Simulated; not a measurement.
# The honeycomb GaAs monolayer between two gates

How does the honeycomb GaAs monolayer take up charge from its gate?

Main program and level: unnamed code; plane-wave DFT, PBE-D3(BJ), built-in PAW.

## (1) The structure

The cell holds 2 atoms: 1 As and 1 Ga. Its edges and angles: a = 4.050 Å, b = 4.050 Å, c = 32.180 Å, α = 90.0°, β = 90.0°, γ = 120.0°. Vacuum lies along c.

## (2) Relaxation

The starting cell is a guess, so the in-plane lattice and the atoms are relaxed first, with the slab cut off from its images along the normal.

input.yaml

```yaml
crystal:
  lattice:
    - [4.05, 0.0, 0.0]
    - [-2.025, 3.5074028853, 0.0]
    - [0.0, 0.0, 32.1799999985]
  atoms:
    - { symbol: As, position: [0.6666666667, 0.3333333333, 0.4909881914] }
    - { symbol: Ga, position: [0.3333333333, 0.6666666667, 0.5090118086] }
  periodic: [true, true, false]
kpoints:
  mp_grid: { grid: [12, 12, 1] }
hamiltonian:
  xc: pbe
  dispersion: d3bj
scf:
  occupations: { method: fermi_dirac, width: 0.05 }
  convergence: { dr2_threshold: 1.0e-09 }
relax:
  f_tol: 0.004
  max_steps: 90
  cell: {}
output:
  write_potential: true
  write_density: true
  volumetric_format: npy
```

On the command line:

```console
dft run input.yaml --threads 4 --pin off --max-ram 16384MiB --backend cpu --events-out ev --progress --plain --runs-dir out
```

Numbers of over 12 decimals in the logs are rounded to 6 here.

What it wrote:

```text
Warning: relax.cell: scf.convergence.dr2_threshold = 1e-9 eV is looser than the 1.78672889197e-10 eV advised for a relaxation that steers and ends on the stress (1e-10 eV for each atom of the cell: 2, times the square of relax.cell.stress_2d_tol = 0.05 N/m over 10.6 Å (the atoms' height at the walk's start and 5 Å past either face), 4.726e-2 GPa, over a crystal's default 0.05). What an SCF threshold leaves in a stress goes as its square root, and in the free energy as the threshold itself, and one threshold admits the most on a small cell: [figures from the program's tests cut] Set scf.convergence.dr2_threshold to 1.78672889197e-10 eV or tighter. [rest of the remark cut]
Engine: dft, x86_64-unknown-linux-gnu
Pseudopotentials: kind: paw
Pseudopotential: As, paw, valence charge 15, recommended cutoff 420 eV (normal), As.paw
Pseudopotential: Ga, paw, valence charge 13, recommended cutoff 420 eV (normal), Ga.paw
Functional definition: PBE
  parameter kappa = 0.804
  parameter beta = 0.066725
  exchange = pbe_x(kappa = kappa, mu = beta*pi^2/3)
  correlation = pbe_c(beta = beta)
Crystal: 2 atoms, lattice volume = 457.116 Å³
Basis set: ecut = 420 eV, 8927 PW (Γ), exchange–correlation on 60×60×432 points (8 copies of the dense FFT grid, shifted against one another)
Bands: 18, of which v1, the nominal top of the filled ones, is band 14 counted from 1 (13 counted from 0)
Symmetry: 6 space group operations
Space group: P3m1 (ITA 156), of the structure as read, at distance tolerance 7.7e-5 Å
k-points: 19 of 144 (time reversal used)
Non-local potential: As, projectors of the file, l = 0: 2, l = 1: 2, l = 2: 3, l = 3: 1
Non-local potential: Ga, projectors of the file, l = 0: 2, l = 1: 2, l = 2: 3, l = 3: 1
PAW form: soft (Blöchl's): semilocal exchange-correlation on the pseudo side does not see the compensation charge
PAW one-centre angular grid: As, 590 points (default); XC on 64 Gauss nodes
PAW one-centre angular grid: Ga, 590 points (default); XC on 64 Gauss nodes
Initial density: superposition of atomic densities (neutral atoms: chi_scale 0, normalization atom), corrected by the library's trained network
Initial wavefunctions: pseudopotential atomic-orbital guess
Functional: x = pbe(κ = 0.804, μ = 0.219515), c = pbe(β = 0.066725)
SCF iter   1: F=—  HF=-8639.314955 eV  |F-HF|=—  |Δ(HF+E_count)|=         —  Δρ=1.16e-3  dr2=8.49e-3  ethr=1.77e-3  ⟨swp⟩=9.4  Hψ=2167  notcnv=0
preconditioner: auto → none  [insulator: Δε(μ)=1.071 eV  Ē_g=14.291 eV  σ=0.050 eV  W_gap=1.00  n_scr=16 (ndim 8)  ℏωp=7.4 eV  f_vac=0.845  D(μ)=0.00/eV (n_scr^D=0)  ε∞_Penn≈1.3]
SCF iter   2: F=—  HF=-8639.313318 eV  |F-HF|=—  |Δ(HF+E_count)|=   1.64e-3  Δρ=4.81e-4  dr2=1.51e-3  ethr=3.03e-5  ⟨swp⟩=3.4  Hψ=867  notcnv=0
SCF iter   3: F=—  HF=-8639.314954 eV  |F-HF|=—  |Δ(HF+E_count)|=   1.64e-3  Δρ=3.35e-4  dr2=3.39e-3  ethr=5.41e-6  ⟨swp⟩=3.1  Hψ=633  notcnv=0
SCF iter   4: F=—  HF=-8639.314375 eV  |F-HF|=—  |Δ(HF+E_count)|=   5.79e-4  Δρ=1.18e-4  dr2=9.25e-5  ethr=5.41e-6  ⟨swp⟩=4.0  Hψ=652  notcnv=0
SCF iter   5: F=—  HF=-8639.314477 eV  |F-HF|=—  |Δ(HF+E_count)|=   1.02e-4  Δρ=5.04e-5  dr2=1.08e-5  ethr=3.30e-7  ⟨swp⟩=2.7  Hψ=625  notcnv=0
SCF iter   6: F=—  HF=-8639.314526 eV  |F-HF|=—  |Δ(HF+E_count)|=   4.91e-5  Δρ=8.10e-6  dr2=3.38e-7  ethr=3.86e-8  ⟨swp⟩=3.4  Hψ=717  notcnv=0
SCF iter   7: F=—  HF=-8639.314546 eV  |F-HF|=—  |Δ(HF+E_count)|=   1.92e-5  Δρ=2.63e-6  dr2=2.65e-8  ethr=1.21e-9  ⟨swp⟩=2.9  Hψ=709  notcnv=0
SCF iter   8: F=—  HF=-8639.314546 eV  |F-HF|=—  |Δ(HF+E_count)|=   6.46e-8  Δρ=8.28e-7  dr2=2.39e-9  ethr=9.47e-11  ⟨swp⟩=3.0  Hψ=557  notcnv=0
SCF iter   9: F=-8639.314546 eV  HF=-8639.314546 eV  |F-HF|=2.80e-9  |Δ(HF+E_count)|=   3.78e-8  Δρ=1.72e-7  dr2=1.02e-10  ethr=3.57e-12  ⟨swp⟩=10.7  Hψ=2199  notcnv=0
SCF 1 converged in 9 iterations: F = -8639.314546 eV  dr2 = 1.02e-10
  greatest PAW one-centre occupation: 0.999 electrons in one spin orbital (limit 2), on the As atom at site 0 (counted from 0), in its partial waves of l = 2
relax step   1: F+E_penalty+E_count = -8639.31454581 eV  Δ(F+E_penalty+E_count) = +0.000e0 eV  max|allowed force component| = 1.807e-2 eV/Å  Δτ_max = 0.0000 Å  P = -0.447 N/m  Ω = 457.116 Å³  fix = [c, alpha, beta]  reactions: c -0.000 N/m  (9 SCF iters, accepted)
Crystal: 2 atoms, lattice volume = 453.949 Å³
Basis set: ecut = 420 eV, 8891 PW (Γ), exchange–correlation on 60×60×432 points (8 copies of the dense FFT grid, shifted against one another)
Initial density: handed on by an earlier stage of this run
Initial wavefunctions: those handed on with the density
iter 1 solved again at ethr=8.02e-7 eV; its pass at ethr=3.10e-3 eV (dr2=2.24e-4 eV) is discarded
SCF iter   1: F=—  HF=-8639.316601 eV  |F-HF|=—  |Δ(HF+E_count)|=         —  Δρ=1.55e-4  dr2=2.47e-4  ethr=8.02e-7  ⟨swp⟩=3.0  Hψ=2244  notcnv=0
preconditioner: auto → none  [insulator: Δε(μ)=1.166 eV  Ē_g=14.388 eV  σ=0.050 eV  W_gap=1.00  n_scr=16 (ndim 8)  ℏωp=7.4 eV  f_vac=0.845  D(μ)=0.00/eV (n_scr^D=0)  ε∞_Penn≈1.3]
SCF iter   2: F=—  HF=-8639.316542 eV  |F-HF|=—  |Δ(HF+E_count)|=   5.92e-5  Δρ=8.54e-5  dr2=1.34e-4  ethr=8.02e-7  ⟨swp⟩=2.7  Hψ=558  notcnv=0
SCF iter   3: F=—  HF=-8639.316528 eV  |F-HF|=—  |Δ(HF+E_count)|=   1.39e-5  Δρ=5.27e-5  dr2=7.05e-5  ethr=4.77e-7  ⟨swp⟩=2.6  Hψ=476  notcnv=0
SCF iter   4: F=—  HF=-8639.316519 eV  |F-HF|=—  |Δ(HF+E_count)|=   8.82e-6  Δρ=2.14e-5  dr2=6.31e-6  ethr=2.52e-7  ⟨swp⟩=1.9  Hψ=383  notcnv=0
SCF iter   5: F=—  HF=-8639.316520 eV  |F-HF|=—  |Δ(HF+E_count)|=   1.13e-6  Δρ=5.96e-6  dr2=3.43e-7  ethr=2.25e-8  ⟨swp⟩=2.3  Hψ=483  notcnv=0
SCF iter   6: F=—  HF=-8639.316538 eV  |F-HF|=—  |Δ(HF+E_count)|=   1.80e-5  Δρ=1.22e-6  dr2=5.31e-9  ethr=1.23e-9  ⟨swp⟩=2.6  Hψ=546  notcnv=0
SCF iter   7: F=-8639.316538 eV  HF=-8639.316538 eV  |F-HF|=4.37e-10  |Δ(HF+E_count)|=   4.89e-9  Δρ=3.61e-7  dr2=3.87e-10  ethr=3.57e-12  ⟨swp⟩=10.9  Hψ=2345  notcnv=0
SCF 2 converged in 7 iterations: F = -8639.316538 eV  dr2 = 3.87e-10
relax step   2: F+E_penalty+E_count = -8639.31653809 eV  Δ(F+E_penalty+E_count) = -1.992e-3 eV  max|allowed force component| = 1.795e-2 eV/Å  Δτ_max = 0.0035 Å  P = -0.221 N/m  Ω = 453.949 Å³  energy of the carried Pulay correction = +6.262e-5 eV  fix = [c, alpha, beta]  reactions: c -0.000 N/m  (7 SCF iters, accepted)
Crystal: 2 atoms, lattice volume = 451.180 Å³
Basis set: ecut = 420 eV, 8867 PW (Γ), exchange–correlation on 60×60×432 points (8 copies of the dense FFT grid, shifted against one another)
iter 1 solved again at ethr=5.01e-7 eV; its pass at ethr=3.10e-3 eV (dr2=1.40e-4 eV) is discarded
SCF iter   1: F=—  HF=-8639.317171 eV  |F-HF|=—  |Δ(HF+E_count)|=         —  Δρ=1.35e-4  dr2=1.51e-4  ethr=5.01e-7  ⟨swp⟩=3.2  Hψ=2220  notcnv=0
preconditioner: auto → none  [insulator: Δε(μ)=1.218 eV  Ē_g=14.408 eV  σ=0.050 eV  W_gap=1.00  n_scr=16 (ndim 8)  ℏωp=7.4 eV  f_vac=0.845  D(μ)=0.00/eV (n_scr^D=0)  ε∞_Penn≈1.3]
SCF iter   2: F=—  HF=-8639.317144 eV  |F-HF|=—  |Δ(HF+E_count)|=   2.71e-5  Δρ=6.39e-5  dr2=7.54e-5  ethr=5.01e-7  ⟨swp⟩=2.5  Hψ=549  notcnv=0
SCF iter   3: F=—  HF=-8639.317139 eV  |F-HF|=—  |Δ(HF+E_count)|=   5.09e-6  Δρ=4.24e-5  dr2=3.62e-5  ethr=2.69e-7  ⟨swp⟩=3.5  Hψ=560  notcnv=0
SCF iter   4: F=—  HF=-8639.317132 eV  |F-HF|=—  |Δ(HF+E_count)|=   6.60e-6  Δρ=2.05e-5  dr2=4.35e-6  ethr=1.29e-7  ⟨swp⟩=1.9  Hψ=387  notcnv=0
SCF iter   5: F=—  HF=-8639.317134 eV  |F-HF|=—  |Δ(HF+E_count)|=   1.34e-6  Δρ=6.80e-6  dr2=4.77e-7  ethr=1.55e-8  ⟨swp⟩=2.1  Hψ=523  notcnv=0
SCF iter   6: F=—  HF=-8639.317152 eV  |F-HF|=—  |Δ(HF+E_count)|=   1.86e-5  Δρ=1.30e-6  dr2=6.92e-9  ethr=1.70e-9  ⟨swp⟩=2.6  Hψ=510  notcnv=0
SCF iter   7: F=-8639.317152 eV  HF=-8639.317152 eV  |F-HF|=3.24e-10  |Δ(HF+E_count)|=   6.05e-9  Δρ=4.12e-7  dr2=4.67e-10  ethr=3.57e-12  ⟨swp⟩=10.8  Hψ=2344  notcnv=0
SCF 3 converged in 7 iterations: F = -8639.317152 eV  dr2 = 4.67e-10
relax step   3: F+E_penalty+E_count = -8639.31715237 eV  Δ(F+E_penalty+E_count) = -6.143e-4 eV  max|allowed force component| = 1.107e-2 eV/Å  Δτ_max = 0.0021 Å  P = +0.020 N/m  Ω = 451.180 Å³  energy of the carried Pulay correction = +1.177e-4 eV  fix = [c, alpha, beta]  reactions: c +0.000 N/m  (7 SCF iters, accepted)
[...]
relax step   4: F+E_penalty+E_count = -8639.31717402 eV  Δ(F+E_penalty+E_count) = -2.165e-5 eV  max|allowed force component| = 2.049e-3 eV/Å  Δτ_max = 0.0024 Å  P = +0.001 N/m  Ω = 451.210 Å³  energy of the carried Pulay correction = +1.171e-4 eV  fix = [c, alpha, beta]  reactions: c +0.000 N/m  (6 SCF iters, accepted)
Basis set: ecut = 420 eV, 8867 PW (Γ), exchange–correlation on 54×54×432 points (8 copies of the dense FFT grid, shifted against one another)
Initial wavefunctions: pseudopotential atomic-orbital guess (no wavefunctions were taken with the density)
iter 1 solved again at ethr=3.22e-7 eV; its pass at ethr=3.10e-3 eV (dr2=9.01e-5 eV) is discarded
SCF iter   1: F=—  HF=-8639.317046 eV  |F-HF|=—  |Δ(HF+E_count)|=         —  Δρ=4.28e-6  dr2=2.83e-8  ethr=3.22e-7  ⟨swp⟩=5.3  Hψ=3437  notcnv=0
eigensolver tolerance schedule: the retry pair's looser diagonalisation over-reported the residual by 3177.10 of it (diagonalisation noise at 0.49 of the residual, at the tolerance the schedule requests for it); recorded, not acted on — ethr = c·dr2/N_el stays at c = 1.0e-1
preconditioner: auto → none  [insulator: Δε(μ)=1.232 eV  Ē_g=14.399 eV  σ=0.050 eV  W_gap=1.00  n_scr=16 (ndim 8)  ℏωp=7.4 eV  f_vac=0.845  D(μ)=0.00/eV (n_scr^D=0)  ε∞_Penn≈1.3]
SCF iter   2: F=—  HF=-8639.317060 eV  |F-HF|=—  |Δ(HF+E_count)|=   1.45e-5  Δρ=3.39e-6  dr2=2.47e-8  ethr=1.01e-10  ⟨swp⟩=4.1  Hψ=910  notcnv=0
SCF iter   3: F=—  HF=-8639.317060 eV  |F-HF|=—  |Δ(HF+E_count)|=   1.18e-8  Δρ=1.09e-6  dr2=2.57e-8  ethr=8.81e-11  ⟨swp⟩=2.3  Hψ=571  notcnv=0
SCF iter   4: F=—  HF=-8639.317060 eV  |F-HF|=—  |Δ(HF+E_count)|=   1.83e-9  Δρ=6.83e-7  dr2=1.32e-8  ethr=8.81e-11  ⟨swp⟩=3.5  Hψ=564  notcnv=0
SCF iter   5: F=-8639.317060 eV  HF=-8639.317060 eV  |F-HF|=3.86e-10  |Δ(HF+E_count)|=   2.07e-9  Δρ=2.04e-7  dr2=5.45e-10  ethr=3.57e-12  ⟨swp⟩=13.5  Hψ=3000  notcnv=0
SCF 5 converged in 5 iterations: F = -8639.317060 eV  dr2 = 5.45e-10
relax step   5: F+E_penalty+E_count = -8639.31706006 eV  Δ(F+E_penalty+E_count) = +1.140e-4 eV  max|allowed force component| = 2.027e-3 eV/Å  Δτ_max = 0.0000 Å  P = +0.001 N/m  Ω = 451.210 Å³  fix = [c, alpha, beta]  reactions: c +0.000 N/m  stress off target by 1.03e-3 N/m on what of the cell is left free  SCF on the basis re-selected at this cell (its energy is not comparable with the rows above)  (5 SCF iters)
basis re-selected at this cell: Δ(F+E_penalty+E_count) = +1.140e-4 eV, ΔP = -0.000 N/m vs the last step (what re-selecting the basis moved, of the pressure what is left beyond the Pulay correction that the steps carried, after the strain that the cell walked since its last selection, with what the two solves' SCF thresholds leave and, on support functions, any second-order correction that the steps lacked; it is no measure of the basis error at this ecutwfc). The dense FFT grid was sized anew with the basis: this SCF ran on 27×27×216 points, the steps before it on 30×30×216, so part of this shift can come from that change (see relax.cell in the input reference). [rest of the remark cut]
SCF converged after 5 iterations
Free energy (F): -8639.317060 eV
Harris-Foulkes:  -8639.317060 eV  (|F-HF|=3.86e-10)
Internal energy: -8639.317060 eV  (E = F + TS)
E sigma→0 (E₀):  -8639.317060 eV
Entropy (-TS):   -0.000000 eV (-0.000 meV/atom)
Fermi energy:    -4.538119 eV
--- Per-component energies (eV) ---
  E_band       = -667.965911
  E_kinetic    = 217.071727
  E_local      = -41224.969022  (includes V_loc(G=0)·N_el)
  E_nonlocal   = -246.980581
  E_hartree    = 20449.614178
  E_xc         = -147.253728
  E_vxc        = -135.611224  (∫ρ·V_xc dr)
  E_paw        = -3822.561321  (= ΣΔE_a)
  E_vpaw       = -176.705555  (= ΣTr[D̂ρ^β])
  E_aug_tail   = -0.000117  (compensation charges beyond the density's cutoff)
  E_ewald      = 16136.027479
  E_disp       = -0.265675  (pairwise vdW)
  E_smearing   = -0.000000  (= −TS)
  E_closure    = -0.000000  (closes the sum)
  Σ components = -8639.317060   (vs F -8639.317060, Δ=0.00e0)
--- Forces (eV/Å), atoms counted from 1 ---
  atom   1  As     0.00000000     0.00000000     0.00203248
  atom   2  Ga     0.00000000    -0.00000000    -0.00202233
  max |Σ_I F_I| component: 1.02e-5 eV/Å
--- 2D stress c σ (N/m, compression-positive) ---
        0.001032       0.000000       0.000000
        0.000000       0.001032      -0.000000
        0.000000      -0.000000       0.000000
  P = ½ c Tr σ = 0.0010 N/m
--- Band table (eV; the first three rows and the last of 19) ---
  k-point 0: bands = [... 10 lower, -16.3115, -7.6817, -5.2687, -5.2687, -3.9514, -1.7888, -0.3063, -0.1108]
  k-point 1: bands = [... 10 lower, -16.2459, -7.7123, -6.0093, -5.4048, -3.2443, -1.7029, -0.2592, -0.2081]
  k-point 2: bands = [... 10 lower, -16.0536, -8.1021, -6.6786, -5.7302, -2.6063, -1.5661, -0.1799, 0.0590]
  k-point 18: bands = [... 10 lower, -14.6086, -11.1054, -8.3305, -5.1837, -3.3592, 0.2651, 1.4185, 2.0125]
  the weakly bound empty levels are not read free of the cell's end (no_gap_told)
--- Relaxed structure (4 steps of the walk, 4 accepted, 1 SCFs on fresh bases) ---
  F+E_penalty+E_count = -8639.31706006 eV   max|allowed force component| = 2.027e-3 eV/Å   (the final SCF, on the basis selected at the relaxed cell)
  cell:  # Å, volume = 451.2096 Å³
    - [4.023749, 0.0, 0]
    - [-2.011874, 3.484669, 0]
    - [0, 0, 32.1799999985]
  atoms:
    - { symbol: As, position: [0.666667, 0.333333, 0.490870] }
    - { symbol: Ga, position: [0.333333, 0.666667, 0.509130] }
```

Wall time 11 s (4 threads of Intel Xeon Platinum 8559C (Emerald Rapids), shared host); peak memory 0.78 GiB.

Step by step:

| step | energy less that of the first step (eV) | largest force component (eV/Å) | volume (Å³) |
| --- | --- | --- | --- |
| 1 | 0.0000 | 0.0181 | 457.12 |
| 2 | -0.0020 | 0.0180 | 453.95 |
| 3 | -0.0026 | 0.0111 | 451.18 |
| 4 | -0.0026 | 0.0020 | 451.21 |
| 5* | -0.0025 | 0.0020 | 451.21 |

Relaxation steps marked * repeat the geometry before them on a plane-wave basis chosen anew for their cell, so energy and pressure can jump there.

The run keeps the 6 symmetry operations that it works with, so distortions that break them were not tested.

| cell as run | before | after | change |
| --- | --- | --- | --- |
| a (Å) | 4.050 | 4.024 | -0.6 % |
| b (Å) | 4.050 | 4.024 | -0.6 % |

The relaxed structure:

```xyz
2
Lattice="4.0237 0.0000 0.0000 -2.0119 3.4847 0.0000 0.0000 0.0000 32.1800" Properties=species:S:1:pos:R:3
As    2.0119    1.1616   15.7962
Ga    0.0000    2.3231   16.3838
```

The lattice constant a goes from 4.050 to 4.024 Å.

(Part 1 of 4 ends here.)

[Logs are printed without paths, hosts, clocks, repeated set-up lines and the standing remarks that a program may print on its own settings, such as how far it seeks lower states.]

[Hosts, paths, dates, database ids (printed as entryN), source tags and the programs' standing remarks are cut or masked in the printed files.]

[Maps of the electrostatic potential energy from the program leave out the sawtooth potential of an applied field or a dipole correction, so their vacuum need not be flat; planar profiles and work functions include it.]
